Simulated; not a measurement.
Computed results, one entry a study.

## The stack of H-SiSi-F chair under 1T-HfS2, shifted by a third of the diagonal between two gates

The cell holds 7 atoms: 1 F, 2 Si, 1 H, 2 S and 1 Hf. Cell: a = 3.738 Å, b = 3.738 Å, c = 48.599 Å, α = 90.0°, β = 90.0°, γ = 120.0°. Regions: layer 1: H-SiSi-F chair, 4 atoms (1 F, 2 Si and 1 H); layer 2: 1T-HfS2, 3 atoms (2 S and 1 Hf). Vacuum lies along c.

```yaml
method: plane-wave DFT, PBE-D3(BJ), built-in PAW (and 1 further level or step)
program: unnamed code
settings_of_one_run: cutoff 420 eV, 24×24×1 k-mesh, smearing width 0.02585 eV, 2 layers, gates two, opposite, displacement field 0, distance from the layer to a gate 4 Å
cost: 8 runs, 8.6 min in all on 4 threads of Arm Neoverse V2, shared host (the runs of this entry)
notes: The program’s warnings: xc potential rough in thin density. The main runs have no spin polarisation; a magnetic state could lie lower and would change these results. Spin-orbit coupling is left out, which matters for the bands of elements this heavy.
gap_with_uncharged_gates: none
electrostatic_distance_between_the_gates: 7.81 Å
geometric_distance_between_the_gates: 16.9 Å
gap_at_4p34_v_nm: 0.0750 eV
```

The field opens a gap, 0.07 eV at 4.3 V/nm. The layers screen the field: the voltage is that of a vacuum gap 9.1 Å narrower than the real distance.

[Logs are printed without paths, hosts, clocks, repeated set-up lines and the standing remarks that a program may print on its own settings, such as how far it seeks lower states.]

[Hosts, paths, dates, database ids (printed as entryN), source tags and the programs' standing remarks are cut or masked in the printed files.]

[Maps of the electrostatic potential energy from the program leave out the sawtooth potential of an applied field or a dipole correction, so their vacuum need not be flat; planar profiles and work functions include it.]
